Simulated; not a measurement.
# Simulated STM of Cu(100)-c(2x2)-F, top site, part 3 of 3

Wanted: filled- and empty-state images of Cu(100)-c(2x2)-F, top site.

Plane-wave DFT, PBE-D3(BJ), built-in PAW (the session's first sound run).

So far, work function, upper face (eV): step 2 (relaxation) 8.03; step 3 (images and spectra) 8.08.

**4. A changed input**

Level of this step: plane-wave DFT, PBE-D3(BJ), built-in PAW; Tersoff-Hamann images.

A run with a changed input: it repeats the earlier run that gave the images with kpoints.mp_grid.grid from [16, 16, 1] to [4, 4, 1]; its output block differs too.

Input file input.yaml:

```yaml
crystal:
  lattice:
    - [3.61, 0.0, 0.0]
    - [0.0, 3.61, 0.0]
    - [0.0, 0.0, 24.3424293761]
  atoms:
    - { symbol: Cu, position: [0.0, 0.5, 0.3491845398] }
    - { symbol: Cu, position: [0.5, 0.0, 0.3491845398] }
    - { symbol: Cu, position: [0.0, 0.0, 0.4233349039] }
    - { symbol: Cu, position: [0.5, 0.5, 0.4233349039] }
    - { symbol: Cu, position: [0.0, 0.5, 0.4963570224] }
    - { symbol: Cu, position: [0.5, 0.0, 0.4963570224] }
    - { symbol: Cu, position: [0.0, 0.0, 0.5665530051] }
    - { symbol: Cu, position: [0.5, 0.5, 0.5715089897] }
    - { symbol: F, position: [0.0, 0.0, 0.6401820133] }
kpoints:
  mp_grid: { grid: [4, 4, 1] }
hamiltonian:
  xc: pbe
  dispersion: d3bj
scf:
  occupations: { method: fermi_dirac, width: 0.05 }
  convergence: { dr2_threshold: 1.0e-09 }
  n_extra_bands: 20
efield:
  axis: 3
  dipole_correction: true
  ramp_position: 0.97
  ramp_width: 0.06
output:
  band_densities: [{ e_range: [-0.4, 0] }, { e_range: [0, 0.4] }]
  write_potential: true
  write_density: true
  volumetric_format: npy
basis:
  ecutwfc: "600 eV"
```

Command:

```bash
dft run input.yaml --threads 4 --pin off --max-ram 6144MiB --backend cpu --events-out ev --progress --plain --runs-dir out
```

Numbers of over 12 decimals in the logs are rounded to 6 here.

The log of the run:

```text
[...]
Crystal: 9 atoms, lattice volume = 317.233 Å³
Basis set: ecut = 600 eV, 10553 PW (Γ)
Bands: 100, of which v1, the nominal top of the filled ones, is band 80 counted from 1 (79 counted from 0)
Symmetry: 8 space group operations
[...]
k-points: 6 of 16
[...]
SCF iter   1: F=—  HF=-53810.456299 eV  |F-HF|=—  |Δ(HF+E_count)|=         —  Δρ=1.67e-2  dr2=5.58e0  ethr=1.77e-3  p=-0.324 e·Å  D=-1.85e-1 V/Å  ΔV_dip=4.50 eV  dr2_dipole=2.14e0  V_vac-E_F(+/−)=8.76/4.25 eV  ⟨swp⟩=10.3  Hψ=3140  notcnv=0  defer=29
[...]
SCF iter  17: F=-53810.265637 eV  HF=-53810.265637 eV  |F-HF|=9.98e-9  |Δ(HF+E_count)|=   2.96e-8  Δρ=4.25e-7  dr2=6.92e-10  ethr=1.00e-12  p=-0.253 e·Å  D=-1.44e-1 V/Å  ΔV_dip=3.52 eV  dr2_dipole=5.68e-11  V_vac-E_F(+/−)=8.20/4.68 eV  ⟨swp⟩=15.5  Hψ=3125  notcnv=0
SCF 1 converged in 17 iterations: F = -53810.265637 eV  dr2 = 6.92e-10
[...]
SCF converged after 17 iterations
Free energy (F): -53810.265637 eV
[...]
Internal energy: -53810.219524 eV  (E = F + TS)
E sigma→0 (E₀):  -53810.242581 eV
Entropy (-TS):   -0.046113 eV (-5.124 meV/atom)
Fermi energy:    0.654329 eV
Dipole field:    D = -0.144457 V/Å  (p = -0.253254 e·Å, saw-weighted, corrected)
Work function:   Φ+ = 8.1986 eV   Φ− = 4.6822 eV
[...]
--- Band table (eV; the first three rows and the last of 6) ---
  k-point 0: bands = [... 76 lower, -0.2704, -0.2557, -0.0893, 1.2709, 3.3026, 3.3026, 3.6808, 5.2656, ... 16 higher]
  k-point 1: bands = [... 76 lower, -0.5132, -0.4385, 0.3358, 0.6147, 2.1885, 2.4323, 4.4227, 4.6901, ... 16 higher]
  k-point 2: bands = [... 76 lower, -0.6473, -0.4324, -0.0096, 0.1260, 1.4440, 1.9135, 4.1687, 4.6931, ... 16 higher]
  k-point 5: bands = [... 76 lower, 0.4828, 0.4828, 0.5517, 0.5940, 0.7284, 0.7315, 1.4546, 1.4546, ... 16 higher]
--- Band densities, each state counted as filled ---
  window                                       electrons  max residual (eV)  cut levels
  e_range: [-0.4, 0]                            2.000000             3.1e-6           0
  e_range: [0, 0.4]                             0.250000             1.2e-5           0
```

Elapsed: 14 s, on 4 threads of Intel Xeon Platinum 8259CL at 2.50GHz (Skylake/Cascade Lake), shared host; peak memory 1.5 GiB; 50 s of CPU time.

```csv
quantity,this run,earlier run,difference
"work function, upper face (eV)",8.199,8.079,0.12
"work function, lower face (eV)",4.682,4.549,0.13
dipole along the normal (e·Å),-0.2533,-0.2543,1.0e-3
decay constant at -0.4 V (Å⁻¹),1.590,1.616,-0.026
"corrugation at -0.4 V, setpoint from 3 Å (Å)",0.8023,0.8508,-0.049
decay constant at +0.4 V (Å⁻¹),1.906,1.637,0.27
```

What moves beyond 0.01 in its unit (for the dipole 0.5 % and 5e-5 e·Å, for corrugations under 0.1 Å a tenth of their size): decay constant at +0.4 V (+0.268 Å⁻¹), work function, lower face (+0.134 eV), work function, upper face (+0.12 eV), corrugation at -0.4 V, setpoint from 3 Å (-0.0485 Å) and decay constant at -0.4 V (-0.0262 Å⁻¹).

The change shows in the results, which are not taken further.

**5. A changed input**

Another changed input: it repeats the earlier run that gave the images with scf.lower_state_search to off and kpoints.mp_grid.shift to [0.5, 0.5, 0.0]; its output block differs too.

Edit input.yaml of step 4 so:

```diff
@@ -16,3 +16,3 @@
 kpoints:
-  mp_grid: { grid: [4, 4, 1] }
+  mp_grid: { grid: [16, 16, 1], shift: [0.5, 0.5, 0.0] }
 hamiltonian:
@@ -24,2 +24,3 @@
   n_extra_bands: 20
+  lower_state_search: "off"
 efield:
```

The log of the run:

```text
[...]
Crystal: 9 atoms, lattice volume = 317.233 Å³
Basis set: ecut = 600 eV, 10553 PW (Γ)
Bands: 100, of which v1, the nominal top of the filled ones, is band 80 counted from 1 (79 counted from 0)
Symmetry: 8 space group operations
[...]
k-points: 36 of 256
[...]
SCF iter   1: F=—  HF=-53810.417201 eV  |F-HF|=—  |Δ(HF+E_count)|=         —  Δρ=1.38e-2  dr2=3.69e0  ethr=1.77e-3  p=-0.324 e·Å  D=-1.85e-1 V/Å  ΔV_dip=4.50 eV  dr2_dipole=1.46e0  V_vac-E_F(+/−)=8.63/4.13 eV  ⟨swp⟩=9.0  Hψ=17833  notcnv=0  defer=283
[...]
SCF iter  14: F=-53810.267899 eV  HF=-53810.267899 eV  |F-HF|=5.09e-9  |Δ(HF+E_count)|=   1.85e-8  Δρ=3.80e-7  dr2=3.57e-10  ethr=1.00e-12  p=-0.254 e·Å  D=-1.45e-1 V/Å  ΔV_dip=3.53 eV  dr2_dipole=9.87e-12  V_vac-E_F(+/−)=8.09/4.56 eV  ⟨swp⟩=15.8  Hψ=16181  notcnv=0
SCF 1 converged in 14 iterations: F = -53810.267899 eV  dr2 = 3.57e-10
[...]
SCF converged after 14 iterations
Free energy (F): -53810.267899 eV
[...]
Internal energy: -53810.248136 eV  (E = F + TS)
E sigma→0 (E₀):  -53810.258018 eV
Entropy (-TS):   -0.019764 eV (-2.196 meV/atom)
Fermi energy:    0.773814 eV
Dipole field:    D = -0.145013 V/Å  (p = -0.254228 e·Å, saw-weighted, corrected)
Work function:   Φ+ = 8.0865 eV   Φ− = 4.5565 eV
[...]
--- Band table (eV; the first three rows and the last of 36) ---
  k-point 0: bands = [... 76 lower, -0.2915, -0.2793, -0.0734, 1.3077, 3.2333, 3.2347, 3.7168, 5.2826, ... 16 higher]
  k-point 1: bands = [... 76 lower, -0.3519, -0.3337, -0.0120, 1.4587, 2.6481, 3.4311, 3.8289, 4.8380, ... 16 higher]
  k-point 2: bands = [... 76 lower, -0.4288, -0.4184, 0.0995, 1.7165, 1.8288, 3.7469, 3.8108, 4.1428, ... 16 higher]
  k-point 35: bands = [... 76 lower, 0.1684, 0.4040, 0.5007, 0.5982, 0.7746, 1.0678, 1.4878, 1.6287, ... 16 higher]
--- Band densities, each state counted as filled ---
  window                                       electrons  max residual (eV)  cut levels
  e_range: [-0.4, 0]                            1.343750             5.0e-6           0
  e_range: [0, 0.4]                             0.875000             2.4e-5           0
```

Elapsed: 86 s, on 4 threads; peak memory 2.7 GiB.

This step gave:

| Item | Value |
| --- | --- |
| energy at zero smearing | -53810.2580 eV |
| work function, upper face | 8.086 eV |
| work function, lower face | 4.557 eV |
| dipole along the normal | -0.2542 e·Å |
| decay constant at -0.4 V | 1.609 Å⁻¹ |
| decay constant at +0.4 V | 1.650 Å⁻¹ |

Tip height over the top atom over a1 and a2. Constant current at the density 7.989e-07 e/Å^3, sample bias -0.4 V.

Ten even steps from '0' (2.41 Å) to '9' (3.26 Å), each cell a mean:
```
999999888776655555667788899999
999999888776655555667788899999
999998887766555555566778889999
999888877665554445556677888899
888888776665444444456667788888
888777766554433333445566777788
777776665544332223344556667777
766666555433221112233455566666
666655544332111011123344555666
555555443321100000112334455555
555554443221100000112234445555
555554443321100000112334445555
666555544322110001122344555566
666666554433221112233445566666
777776665543322222334556667777
887777766554433333445566777778
888887776655444344455667778888
999888877665544444556677888899
999998887766555455566778889999
999999888776655555667788899999
999999888776655555667788899999
999999988776655555667788999999
```
Columns: a1 from 0 to 0.967; rows upwards: a2 from 0 to 0.967.

Tip height over the top atom over a1 and a2. Constant current at the density 3.943e-07 e/Å^3, sample bias +0.4 V.

Ten even steps from '0' (2.19 Å) to '9' (3.30 Å), each cell a mean:
```
999999988776655555667788999999
999999888776655555667788899999
999999888776655555667788899999
999988887766554445566778888999
888888877665544444556677888888
888887776655443334455667778888
777777666554332223345566677777
777666655443322122334455666677
666655554432211011223445555666
555555443322100000122334455555
555554443321100000112334445555
555555443321100000112334455555
666655544332110001123344555666
666666555443221112234455566666
777777665544332223344556677777
888877766654433333445666777888
888888777665544344556677788888
999988887766554445566778888999
999998887776555455567778889999
999999888776655555667788899999
999999988776655555667788999999
999999988877665556677888999999
```
Columns: a1 from 0 to 0.967; rows upwards: a2 from 0 to 0.967.

```csv
quantity,this run,earlier run,difference
"work function, upper face (eV)",8.086,8.079,0.0076
"work function, lower face (eV)",4.557,4.549,0.0080
dipole along the normal (e·Å),-0.2542,-0.2543,2.5e-5
decay constant at -0.4 V (Å⁻¹),1.609,1.616,-0.0064
"corrugation at -0.4 V, setpoint from 3 Å (Å)",0.8515,0.8508,6.4e-4
decay constant at +0.4 V (Å⁻¹),1.650,1.637,0.013
"corrugation at +0.4 V, setpoint from 3 Å (Å)",1.112,0.9911,0.12
```

What moves beyond 0.01 in its unit (for the dipole 0.5 % and 5e-5 e·Å, for corrugations under 0.1 Å a tenth of their size): corrugation at +0.4 V, setpoint from 3 Å (+0.121 Å) and decay constant at +0.4 V (+0.013 Å⁻¹).

**6. Results**

```json
{
 "work function": "8.08 eV",
 "filled states, sample bias -0.05 V, setpoint the mean density at 3 Å": "corrugation 1.4 Å, highest over F",
 "filled states, sample bias -0.05 V, setpoint the mean density at 5 Å": "corrugation 1.1 Å, highest over F",
 "filled states, sample bias -0.4 V, setpoint the mean density at 3 Å": "corrugation 0.85 Å, highest over F",
 "filled states, sample bias -0.4 V, setpoint the mean density at 5 Å": "corrugation 0.32 Å, highest over F",
 "filled states, sample bias -1.2 V, setpoint the mean density at 3 Å": "corrugation 0.75 Å, highest over F",
 "filled states, sample bias -1.2 V, setpoint the mean density at 5 Å": "corrugation 0.25 Å, highest over F",
 "empty states, sample bias +0.05 V, setpoint the mean density at 3 Å": "corrugation 1.0 Å, highest over F",
 "empty states, sample bias +0.05 V, setpoint the mean density at 5 Å": "corrugation 0.49 Å, highest over F",
 "empty states, sample bias +0.4 V, setpoint the mean density at 3 Å": "corrugation 0.99 Å, highest over F",
 "empty states, sample bias +0.4 V, setpoint the mean density at 5 Å": "corrugation 0.46 Å, highest over F",
 "empty states, sample bias +1.2 V, setpoint the mean density at 3 Å": "corrugation 0.57 Å, highest over F",
 "empty states, sample bias +1.2 V, setpoint the mean density at 5 Å": "corrugation 0.17 Å, highest over F"
}
```

In words: The bright spots lie over F in the filled states and over F in the empty states, with corrugations from 0.17 to 1.4 Å. Between 3 and 5 Å the density falls as exp(−2κz) with κ from 1.47 to 1.76 Å⁻¹, so the current drops by a factor of 19 to 34 per ångström. Windows of 0.1 eV or less hold few states of the mesh, so their images are sensitive to sampling. The Tersoff-Hamann model takes an s-wave tip and leaves out forces between tip and sample. The in-plane cell was held at the value typed in, not relaxed.

[Logs are printed without paths, hosts, clocks, repeated set-up lines and the standing remarks that a program may print on its own settings, such as how far it seeks lower states.]

[Hosts, paths, dates, database ids (printed as entryN), source tags and the programs' standing remarks are cut or masked in the printed files.]
